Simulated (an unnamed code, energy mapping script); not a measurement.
# Spin model of EuO in the rock-salt structure from collinear orders, part 2 of 3

How strongly do the moments of EuO in the rock-salt structure couple under PBEsol+U (1.98 eV)? The plan is to run several orders and fit a Heisenberg model.

PBEsol with U = 1.98 eV on Eu f, ortho-atomic projectors; plane waves, U on orthogonalised atomic orbitals unless named otherwise, collinear spin, no spin–orbit coupling.

So far. Step 4 (Parallel start in cell A (4 atoms)): The run ends ferromagnetic.

### 5. Order 2: compensated +−, cell A of 4 atoms

This order reverses 8 of the 12 neighbours at 3.60 Å, 0 of the 6 neighbours at 5.08 Å and 16 of the 24 neighbours at 6.23 Å, counted for an average magnetic atom.

input.yaml

```yaml
crystal:
  lattice:
    - [0.0, -2.54273306, -2.54273306]
    - [0.0, 2.54273306, -2.54273306]
    - [5.08546612, 0.0, 0.0]
  atoms:
    - { symbol: Eu, position: [0.5, 0.5, 0.5], spin: 7.0 }
    - { symbol: Eu, position: [0.0, 0.0, 0.0], spin: -7.0 }
    - { symbol: O, position: [0.5, 0.5, 0.0] }
    - { symbol: O, position: [0.0, 0.0, 0.5] }
magnetization:
  spin_polarized: true
kpoints:
  mp_grid: { grid: [11, 11, 8] }
hamiltonian:
  xc: pbesol
  hubbard:
    sites:
      - { species: Eu, l: f, u_eff: 1.98 }
      - { site: 0, l: f, u_eff: 1.98, starting_ns: [{ spin: up, occupation_matrix: eu1_major }, { spin: down, occupation_matrix: eu1_minor }] }
      - { site: 1, l: f, u_eff: 1.98, starting_ns: [{ spin: up, occupation_matrix: eu1_minor }, { spin: down, occupation_matrix: eu1_major }] }
    projectors: ortho-atomic
    occupation_matrices:
      eu1_major:
        matrix:
          - [0.962, 0.0, 0.0, 0.0, 0.0, 0.0, 0.0]
          - [0.0, 0.976, 0.0, 0.0, 0.0, 0.011, 0.0]
          - [0.0, 0.0, 0.976, 0.0, 0.0, 0.0, -0.011]
          - [0.0, 0.0, 0.0, 0.984, 0.0, 0.0, 0.0]
          - [0.0, 0.0, 0.0, 0.0, 0.968, 0.0, 0.0]
          - [0.0, 0.011, 0.0, 0.0, 0.0, 0.97, 0.0]
          - [0.0, 0.0, -0.011, 0.0, 0.0, 0.0, 0.97]
      eu1_minor:
        matrix:
          - [0.007, 0.0, 0.0, 0.0, 0.0, 0.0, 0.0]
          - [0.0, 0.004, 0.0, 0.0, 0.0, -0.002, 0.0]
          - [0.0, 0.0, 0.004, 0.0, 0.0, 0.0, 0.002]
          - [0.0, 0.0, 0.0, 0.003, 0.0, 0.0, 0.0]
          - [0.0, 0.0, 0.0, 0.0, 0.001, 0.0, 0.0]
          - [0.0, -0.002, 0.0, 0.0, 0.0, 0.005, 0.0]
          - [0.0, 0.0, 0.002, 0.0, 0.0, 0.0, 0.005]
scf:
  occupations: { method: fermi_dirac, width: 0.05 }
output:
  eigenvalues: true
  write_density: true
  write_potential: true
  elf: true
  volumetric_format: npy
```

The run is started by

```console
> dft run input.yaml --threads 4 --pin off --max-ram 8192MiB --backend cpu --events-out ev --progress --plain --runs-dir out
```

Numbers of over 12 decimals in the logs are rounded to 6 here.

The log of the run:

```text
[...]
Crystal: 4 atoms, lattice volume = 65.760 Å³
Basis set: ecut = 420 eV, 1281 PW (Γ)
Bands: 36, of which v1, the nominal top of the filled ones, is band 23 counted from 1 (22 counted from 0)
Symmetry: 8 space group operations
k-points: 180 of 968
[...]
Starting moments: Σ|m| = 14 μB on 2 of 4 sites
[...]
the translation (0.5, 0.5, 0.5) carries every atom to within crystal.symmetry.tolerance of an atom of its element with the starting moment reversed, but both spin channels are solved: the dense FFT box has an odd point count along it
SCF iter   1: F=—  HF=-18454.488402 eV  |F-HF|=—  |Δ(HF+E_count)|=         —  Δρ=3.16e-1 (↑3.16e-1 ↓3.16e-1)  dr2=1.19e1  dr2_m=5.75e1  M=-0.000 μB ∫|m|=14.068 μB  β_m=1.00  ethr=3.10e-3  ⟨swp⟩=5.1  Hψ=44985  notcnv=0  defer=292
[...]
spin=Collinear: Resta preconditioning applied to the charge; magnetization (m = ρ↑ − ρ↓) channel mixes plain (no charge-response kernel on spin).
SCF iter   2: F=—  HF=-18439.057942 eV  |F-HF|=—  |Δ(HF+E_count)|=    1.54e1  Δρ=4.05e-2 (↑4.05e-2 ↓4.00e-2)  dr2=2.12e0  dr2_m=6.05e-1  M=-0.000 μB ∫|m|=13.873 μB  β_m=1.00  ethr=3.10e-3  ⟨swp⟩=3.0  Hψ=35767  notcnv=0  defer=2819
[...]
SCF iter  18: F=-18456.457334 eV  HF=-18456.457334 eV  |F-HF|=4.81e-9  |Δ(HF+E_count)|=   5.93e-8  Δρ=4.16e-6 (↑3.34e-6 ↓4.16e-6)  dr2=1.56e-8  dr2_m=4.01e-9  M=0.000 μB ∫|m|=13.783 μB  ethr=2.17e-10  ⟨swp⟩=10.9  Hψ=71186  notcnv=0
SCF 1 converged in 18 iterations: F = -18456.457334 eV  dr2 = 1.56e-8
[...]
SCF converged after 18 iterations
Magnetization: 0.0000 μB (23.0000 up, 23.0000 down)
Absolute magnetization: 13.7844 μB (∫|ρ↑−ρ↓|, with the PAW one-centre terms)
[...]
Per-site moments (μB) at R_I (Å): [(6.601152, 1.048877), (-6.601146, 1.048877), (0.034120, 1.048877), (-0.034118, 1.048877)]
Free energy (F): -18456.457334 eV
[...]
Internal energy: -18456.443143 eV  (E = F + TS)
E sigma→0 (E₀):  -18456.450239 eV
Entropy (-TS):   -0.014191 eV (-3.548 meV/atom)
Fermi energy:    14.040913 eV
[...]
--- Specified on-site occupations, and those of the state reported ---
  electrons in the specified blocks: 13.6700 specified, 13.6782 found
[...]
--- Band table (eV; the first three rows and the last of 360) ---
  k-point 0 ↑: bands = [... 19 lower, 13.6993, 13.6993, 13.8850, 14.0534, 14.0534, 14.6208, 16.5758, 16.5758, ... 9 higher]
  k-point 1 ↑: bands = [... 19 lower, 13.6836, 13.6836, 13.8378, 14.0472, 14.0472, 14.8863, 16.4829, 16.7628, ... 9 higher]
  k-point 2 ↑: bands = [... 19 lower, 13.6488, 13.7761, 13.8054, 14.0357, 14.0358, 15.4315, 16.0341, 17.2752, ... 9 higher]
  k-point 179 ↓: bands = [... 19 lower, 13.5966, 13.6883, 13.6908, 13.7231, 16.1146, 16.1638, 17.0629, 17.0920, ... 9 higher]
Occupation matrices written to <dir>
```

Wall time 21 s (4 threads of Arm Neoverse V2, shared host); peak memory 0.96 GiB.

Spin moment in the sphere by atom:

```
atom  spin moment in the sphere (μB)
 Eu1                            6.60
 Eu2                           -6.60
  O3                            0.03
  O4                           -0.03
```

The run ends antiferromagnetic, 44.80 meV a magnetic atom above the parallel order of its cell (energies taken at zero occupation width, not the printed F).

Spin density in the ac plane of the conventional cell at fractional y = 0.000, with atoms of Eu and O within 0.2 Å of it.

Ten even steps from '_' (-14 e/Å³) to '@' (14 e/Å³), each cell a mean:
```
..--======++==============::
============================
========++++++++++++========
========++++++++++++++======
++====++++++++++++++++++==++
++++++++++++****++++++++++++
++==++++++++%%@@**++++++==++
++++++++++++##%%**++++++==++
++++++++++++++++++++++++++++
======++++++++++++++++======
========++++++++++++++======
==========++====++++========
--========================--
__--======++====++========..
```
Columns run along a (5.1 Å), rows up along c (5.1 Å), edges of the conventional cell, whose origin can differ from the input's. Atoms in or near the plane, at fractional coordinates: Eu at (0.50, 0.50), Eu at (0.00, 0.00), O at (0.00, 0.50), O at (0.50, 0.00).

ELF in the ac plane of the conventional cell at fractional y = 0.000, with atoms of Eu and O within 0.2 Å of it. It is the smooth field of the valence electrons, not physical close to the nuclei.

Ten even steps from '_' (0.05) to '@' (0.78), each cell a mean:
```
==%%%%::==@@%%##@@##..++@@**
@@@@++..--%%@@@@@@++..--%%@@
++==..__..--====--::____--++
::..______..::::..______....
%%**--__..++%%%%##--__::++##
@@@@**..==@@%%##@@##..--@@@@
++@@##..++@@==..##%%::==@@##
##@@##..++@@**==%%%%::==@@%%
@@@@++..--%%@@@@@@++..--%%@@
==--::____--++++==..__..--==
::..______....::..______..::
%%##--__::++##%%**--__..++%%
##@@##..--@@@@@@@@**..==@@%%
..##%%::==@@##++@@##..++@@==
```
Columns run along a (5.1 Å), rows up along c (5.1 Å), edges of the conventional cell, whose origin can differ from the input's. Atoms in or near the plane, at fractional coordinates: Eu at (0.50, 0.50), Eu at (0.00, 0.00), O at (0.00, 0.50), O at (0.50, 0.00).

### 6. Parallel start in cell B (4 atoms)

A new cell needs its own zero of energy.

This run holds the same structure in another cell (c 5.085 → 6.228 Å, α 90.0 → 73.2°, β 90.0 → 73.2°, γ 90.0 → 60.0°).

input.yaml: that of step 5 with these lines changed.

```diff
@@ -3,9 +3,9 @@
     - [0.0, -2.54273306, -2.54273306]
-    - [0.0, 2.54273306, -2.54273306]
-    - [5.08546612, 0.0, 0.0]
+    - [-2.54273306, 0.0, -2.54273306]
+    - [2.54273306, 2.54273306, -5.08546612]
   atoms:
     - { symbol: Eu, position: [0.5, 0.5, 0.5], spin: 7.0 }
-    - { symbol: Eu, position: [0.0, 0.0, 0.0], spin: -7.0 }
-    - { symbol: O, position: [0.5, 0.5, 0.0] }
-    - { symbol: O, position: [0.0, 0.0, 0.5] }
+    - { symbol: Eu, position: [0.0, 0.0, 0.0], spin: 7.0 }
+    - { symbol: O, position: [0.75, 0.75, 0.75] }
+    - { symbol: O, position: [0.25, 0.25, 0.25] }
 magnetization:
@@ -13,3 +13,3 @@
 kpoints:
-  mp_grid: { grid: [11, 11, 8] }
+  mp_grid: { grid: [13, 13, 13] }
 hamiltonian:
@@ -20,3 +20,3 @@
       - { site: 0, l: f, u_eff: 1.98, starting_ns: [{ spin: up, occupation_matrix: eu1_major }, { spin: down, occupation_matrix: eu1_minor }] }
-      - { site: 1, l: f, u_eff: 1.98, starting_ns: [{ spin: up, occupation_matrix: eu1_minor }, { spin: down, occupation_matrix: eu1_major }] }
+      - { site: 1, l: f, u_eff: 1.98, starting_ns: [{ spin: up, occupation_matrix: eu1_major }, { spin: down, occupation_matrix: eu1_minor }] }
     projectors: ortho-atomic
@@ -45,5 +45 @@
   eigenvalues: true
-  write_density: true
-  write_potential: true
-  elf: true
-  volumetric_format: npy
```

The log of the run:

```text
[...]
Crystal: 4 atoms, lattice volume = 65.760 Å³
Basis set: ecut = 420 eV, 1273 PW (Γ)
Bands: 36, of which v1, the nominal top of the filled ones, is band 23 counted from 1 (22 counted from 0)
Symmetry: 8 space group operations
k-points: 595 of 2197
[...]
Starting moments: Σ|m| = 14 μB on 2 of 4 sites
[...]
k-point 1 ↑: bands = [... 19 lower, 13.4239, 13.6900, 13.6900, 13.6923, 13.6923, 13.6965, 13.6991, 13.7086, ... 9 higher]
  k-point 2 ↑: bands = [... 19 lower, 13.4316, 13.6731, 13.6731, 13.6992, 13.6995, 13.6995, 13.6995, 13.7082, ... 9 higher]
  k-point 594 ↓: bands = [... 19 lower, 18.5505, 19.7796, 19.8030, 19.8691, 19.9143, 20.0552, 20.0578, 20.1641, ... 9 higher]
Occupation matrices written to <dir>
[key lines of the parts left out:]
SCF converged after 18 iterations
Magnetization: 13.9884 μB (29.9942 up, 16.0058 down)
Free energy (F): -18456.545476 eV
Fermi energy:    14.122758 eV
```

Wall time 69 s (4 threads); peak memory 2.3 GiB.

The run ends ferromagnetic. For each magnetic atom its energy differs from the parallel run of the first cell by -0.03 meV, an error that one common reference would have brought in.

### 7. Order 4: compensated +−, cell B of 4 atoms

This order reverses 6 of the 12 neighbours at 3.60 Å, 6 of the 6 neighbours at 5.08 Å and 12 of the 24 neighbours at 6.23 Å, counted for an average magnetic atom.

input.yaml: that of step 6 with these lines changed.

```diff
@@ -7,3 +7,3 @@
     - { symbol: Eu, position: [0.5, 0.5, 0.5], spin: 7.0 }
-    - { symbol: Eu, position: [0.0, 0.0, 0.0], spin: 7.0 }
+    - { symbol: Eu, position: [0.0, 0.0, 0.0], spin: -7.0 }
     - { symbol: O, position: [0.75, 0.75, 0.75] }
@@ -20,3 +20,3 @@
       - { site: 0, l: f, u_eff: 1.98, starting_ns: [{ spin: up, occupation_matrix: eu1_major }, { spin: down, occupation_matrix: eu1_minor }] }
-      - { site: 1, l: f, u_eff: 1.98, starting_ns: [{ spin: up, occupation_matrix: eu1_major }, { spin: down, occupation_matrix: eu1_minor }] }
+      - { site: 1, l: f, u_eff: 1.98, starting_ns: [{ spin: up, occupation_matrix: eu1_minor }, { spin: down, occupation_matrix: eu1_major }] }
     projectors: ortho-atomic
```

The log of the run:

```text
[...]
Crystal: 4 atoms, lattice volume = 65.760 Å³
Basis set: ecut = 420 eV, 1273 PW (Γ)
Bands: 36, of which v1, the nominal top of the filled ones, is band 23 counted from 1 (22 counted from 0)
Symmetry: 4 space group operations
k-points: 595 of 2197
[...]
Starting moments: Σ|m| = 14 μB on 2 of 4 sites
[...]
k-point 1 ↑: bands = [... 19 lower, 13.7473, 13.8528, 13.9635, 13.9635, 14.7191, 16.4214, 16.5772, 16.5772, ... 9 higher]
  k-point 2 ↑: bands = [... 19 lower, 13.7473, 13.8383, 13.9516, 13.9516, 14.9547, 16.3526, 16.6632, 16.6632, ... 9 higher]
  k-point 594 ↓: bands = [... 19 lower, 13.6177, 13.6371, 13.7538, 13.8209, 15.1408, 16.1604, 17.8988, 18.3676, ... 9 higher]
Occupation matrices written to <dir>
[key lines of the parts left out:]
SCF converged after 19 iterations
Magnetization: -0.0000 μB (23.0000 up, 23.0000 down)
Free energy (F): -18456.448751 eV
Fermi energy:    14.040992 eV
```

Elapsed: 63 s, on 4 threads; peak memory 2.4 GiB; 4 min of CPU time.

The run ends antiferromagnetic, 50.18 meV a magnetic atom above the parallel order of its cell (energies taken at zero occupation width, not the printed F).

### 8. Parallel start in cell C (6 atoms)

The parallel order again, as the reference for this cell.

input.yaml

```yaml
crystal:
  lattice:
    - [0.0, 2.54273306, 2.54273306]
    - [0.0, 2.54273306, -2.54273306]
    - [-7.62819918, -2.54273306, 0.0]
  atoms:
    - { symbol: Eu, position: [0.0, 0.0, 0.0], spin: 7.0 }
    - { symbol: Eu, position: [0.333333333, 0.333333333, 0.666666667], spin: 7.0 }
    - { symbol: Eu, position: [0.666666667, 0.666666667, 0.333333333], spin: 7.0 }
    - { symbol: O, position: [0.833333333, 0.833333333, 0.666666667] }
    - { symbol: O, position: [0.166666667, 0.166666667, 0.333333333] }
    - { symbol: O, position: [0.5, 0.5, 0.0] }
magnetization:
  spin_polarized: true
kpoints:
  mp_grid: { grid: [11, 11, 11] }
hamiltonian:
  xc: pbesol
  hubbard:
    sites:
      - { species: Eu, l: f, u_eff: 1.98 }
      - { site: 0, l: f, u_eff: 1.98, starting_ns: [{ spin: up, occupation_matrix: eu1_major }, { spin: down, occupation_matrix: eu1_minor }] }
      - { site: 1, l: f, u_eff: 1.98, starting_ns: [{ spin: up, occupation_matrix: eu1_major }, { spin: down, occupation_matrix: eu1_minor }] }
      - { site: 2, l: f, u_eff: 1.98, starting_ns: [{ spin: up, occupation_matrix: eu1_major }, { spin: down, occupation_matrix: eu1_minor }] }
    projectors: ortho-atomic
    occupation_matrices:
      eu1_major:
        matrix:
          - [0.962, 0.0, 0.0, 0.0, 0.0, 0.0, 0.0]
          - [0.0, 0.976, 0.0, 0.0, 0.0, 0.011, 0.0]
          - [0.0, 0.0, 0.976, 0.0, 0.0, 0.0, -0.011]
          - [0.0, 0.0, 0.0, 0.984, 0.0, 0.0, 0.0]
          - [0.0, 0.0, 0.0, 0.0, 0.968, 0.0, 0.0]
          - [0.0, 0.011, 0.0, 0.0, 0.0, 0.97, 0.0]
          - [0.0, 0.0, -0.011, 0.0, 0.0, 0.0, 0.97]
      eu1_minor:
        matrix:
          - [0.007, 0.0, 0.0, 0.0, 0.0, 0.0, 0.0]
          - [0.0, 0.004, 0.0, 0.0, 0.0, -0.002, 0.0]
          - [0.0, 0.0, 0.004, 0.0, 0.0, 0.0, 0.002]
          - [0.0, 0.0, 0.0, 0.003, 0.0, 0.0, 0.0]
          - [0.0, 0.0, 0.0, 0.0, 0.001, 0.0, 0.0]
          - [0.0, -0.002, 0.0, 0.0, 0.0, 0.005, 0.0]
          - [0.0, 0.0, 0.002, 0.0, 0.0, 0.0, 0.005]
scf:
  occupations: { method: fermi_dirac, width: 0.05 }
output:
  eigenvalues: true
```

The log of the run:

```text
[...]
Crystal: 6 atoms, lattice volume = 98.640 Å³
Basis set: ecut = 420 eV, 1925 PW (Γ)
Bands: 54, of which v1, the nominal top of the filled ones, is band 35 counted from 1 (34 counted from 0)
Symmetry: 24 space group operations
k-points: 216 of 1331
[...]
Starting moments: Σ|m| = 21 μB on 3 of 6 sites
[...]
k-point 1 ↑: bands = [... 31 lower, 13.5589, 13.5589, 13.5775, 13.6238, 13.6948, 13.6948, 13.6962, 13.8949, ... 15 higher]
  k-point 2 ↑: bands = [... 31 lower, 13.5623, 13.5623, 13.5654, 13.6584, 13.6824, 13.6824, 13.6882, 13.7966, ... 15 higher]
  k-point 215 ↓: bands = [... 31 lower, 19.7055, 19.8118, 19.9411, 19.9594, 19.9740, 20.0085, 20.0260, 20.0753, ... 15 higher]
Occupation matrices written to <dir>
[key lines of the parts left out:]
SCF converged after 18 iterations
Magnetization: 20.9818 μB (44.9909 up, 24.0091 down)
Free energy (F): -27684.818051 eV
Fermi energy:    14.122227 eV
```

The job ended after 59 s (4 threads; peak memory 1.9 GiB; 3.5 min of CPU time).

The run ends ferromagnetic. For each magnetic atom its energy differs from the parallel run of the first cell by 0.02 meV, an error that one common reference would have brought in.

### 9. Run 6 (uncompensated ++−; cell C, 6 atoms)

This order reverses 5.33 of the 12 neighbours at 3.60 Å, 1.33 of the 6 neighbours at 5.08 Å and 16 of the 24 neighbours at 6.23 Å, counted for an average magnetic atom.

input.yaml: that of step 8 with these lines changed.

```diff
@@ -8,3 +8,3 @@
     - { symbol: Eu, position: [0.333333333, 0.333333333, 0.666666667], spin: 7.0 }
-    - { symbol: Eu, position: [0.666666667, 0.666666667, 0.333333333], spin: 7.0 }
+    - { symbol: Eu, position: [0.666666667, 0.666666667, 0.333333333], spin: -7.0 }
     - { symbol: O, position: [0.833333333, 0.833333333, 0.666666667] }
@@ -23,3 +23,3 @@
       - { site: 1, l: f, u_eff: 1.98, starting_ns: [{ spin: up, occupation_matrix: eu1_major }, { spin: down, occupation_matrix: eu1_minor }] }
-      - { site: 2, l: f, u_eff: 1.98, starting_ns: [{ spin: up, occupation_matrix: eu1_major }, { spin: down, occupation_matrix: eu1_minor }] }
+      - { site: 2, l: f, u_eff: 1.98, starting_ns: [{ spin: up, occupation_matrix: eu1_minor }, { spin: down, occupation_matrix: eu1_major }] }
     projectors: ortho-atomic
```

The log of the run:

```text
[...]
Crystal: 6 atoms, lattice volume = 98.640 Å³
Basis set: ecut = 420 eV, 1925 PW (Γ)
Bands: 54, of which v1, the nominal top of the filled ones, is band 35 counted from 1 (34 counted from 0)
Symmetry: 8 space group operations
k-points: 216 of 1331
[...]
Starting moments: Σ|m| = 21 μB on 3 of 6 sites
[...]
k-point 1 ↑: bands = [... 31 lower, 13.6697, 13.6697, 13.7207, 13.9529, 13.9921, 13.9921, 14.0686, 14.0686, ... 15 higher]
  k-point 2 ↑: bands = [... 31 lower, 13.6558, 13.6603, 13.6603, 13.9169, 13.9927, 13.9927, 14.0610, 14.0610, ... 15 higher]
  k-point 215 ↓: bands = [... 31 lower, 13.9409, 14.8317, 15.6923, 17.8912, 18.5379, 18.7002, 19.2755, 19.7115, ... 15 higher]
Occupation matrices written to <dir>
[key lines of the parts left out:]
SCF converged after 20 iterations
Magnetization: 6.9832 μB (37.9916 up, 31.0084 down)
Free energy (F): -27684.722194 eV
Fermi energy:    14.051511 eV
```

Wall time 60 s (4 threads); peak memory 2 GiB.

The run ends ferrimagnetic, 32.67 meV a magnetic atom above the parallel order of its cell (energies taken at zero occupation width, not the printed F).

### 10. Run 7 (parallel; cell D, 6 atoms)

A new cell needs its own zero of energy.

This run holds the same structure in another cell (c 8.041 → 8.808 Å, α 102.9 → 90.0°, β 102.9 → 90.0°, γ 90.0 → 120.0°).

input.yaml: that of step 9 with these lines changed.

```diff
@@ -3,11 +3,11 @@
     - [0.0, 2.54273306, 2.54273306]
-    - [0.0, 2.54273306, -2.54273306]
-    - [-7.62819918, -2.54273306, 0.0]
+    - [-2.54273306, 0.0, -2.54273306]
+    - [-5.08546612, -5.08546612, 5.08546612]
   atoms:
     - { symbol: Eu, position: [0.0, 0.0, 0.0], spin: 7.0 }
-    - { symbol: Eu, position: [0.333333333, 0.333333333, 0.666666667], spin: 7.0 }
-    - { symbol: Eu, position: [0.666666667, 0.666666667, 0.333333333], spin: -7.0 }
-    - { symbol: O, position: [0.833333333, 0.833333333, 0.666666667] }
-    - { symbol: O, position: [0.166666667, 0.166666667, 0.333333333] }
-    - { symbol: O, position: [0.5, 0.5, 0.0] }
+    - { symbol: Eu, position: [0.333333333, 0.666666667, 0.666666667], spin: 7.0 }
+    - { symbol: Eu, position: [0.666666667, 0.333333333, 0.333333333], spin: 7.0 }
+    - { symbol: O, position: [0.666666667, 0.333333333, 0.833333333] }
+    - { symbol: O, position: [0.0, 0.0, 0.5] }
+    - { symbol: O, position: [0.333333333, 0.666666667, 0.166666667] }
 magnetization:
@@ -15,3 +15,3 @@
 kpoints:
-  mp_grid: { grid: [11, 11, 11] }
+  mp_grid: { grid: [13, 13, 5] }
 hamiltonian:
@@ -23,3 +23,3 @@
       - { site: 1, l: f, u_eff: 1.98, starting_ns: [{ spin: up, occupation_matrix: eu1_major }, { spin: down, occupation_matrix: eu1_minor }] }
-      - { site: 2, l: f, u_eff: 1.98, starting_ns: [{ spin: up, occupation_matrix: eu1_minor }, { spin: down, occupation_matrix: eu1_major }] }
+      - { site: 2, l: f, u_eff: 1.98, starting_ns: [{ spin: up, occupation_matrix: eu1_major }, { spin: down, occupation_matrix: eu1_minor }] }
     projectors: ortho-atomic
```

The log of the run:

```text
[...]
Crystal: 6 atoms, lattice volume = 98.640 Å³
Basis set: ecut = 420 eV, 1889 PW (Γ)
Bands: 54, of which v1, the nominal top of the filled ones, is band 35 counted from 1 (34 counted from 0)
Symmetry: 12 space group operations
k-points: 231 of 845
[...]
Starting moments: Σ|m| = 21 μB on 3 of 6 sites
[...]
k-point 1 ↑: bands = [... 31 lower, 13.6793, 13.6793, 13.6994, 13.7025, 13.7043, 13.7078, 13.7084, 13.7084, ... 15 higher]
  k-point 2 ↑: bands = [... 31 lower, 13.6295, 13.6295, 13.6892, 13.6892, 13.6964, 13.7006, 13.7023, 13.7086, ... 15 higher]
  k-point 230 ↓: bands = [... 31 lower, 19.7650, 19.7676, 19.7875, 19.8877, 19.9426, 20.0240, 20.0622, 20.0644, ... 15 higher]
Occupation matrices written to <dir>
[key lines of the parts left out:]
SCF converged after 17 iterations
Magnetization: 20.9827 μB (44.9914 up, 24.0086 down)
Free energy (F): -27684.818108 eV
Fermi energy:    14.122707 eV
```

Run time: 62 s. Hardware: 4 threads; peak memory 2 GiB; 3.7 min of CPU time.

The run ends ferromagnetic. For each magnetic atom its energy differs from the parallel run of the first cell by 0.03 meV, an error that one common reference would have brought in.

[end of part 2 of 3]

[Logs and program files are shortened in this print: banners, set-up blocks, solver, clock and traceback lines can be left out without a mark of their own.]

[Logs are printed without paths, hosts, clocks, repeated set-up lines and the standing remarks that a program may print on its own settings, such as how far it seeks lower states.]

[Hosts, paths, dates, database ids (printed as entryN), source tags and the programs' standing remarks are cut or masked in the printed files.]

[Where a cell is said to come from a database of computed structures, the database is the Materials Project.]
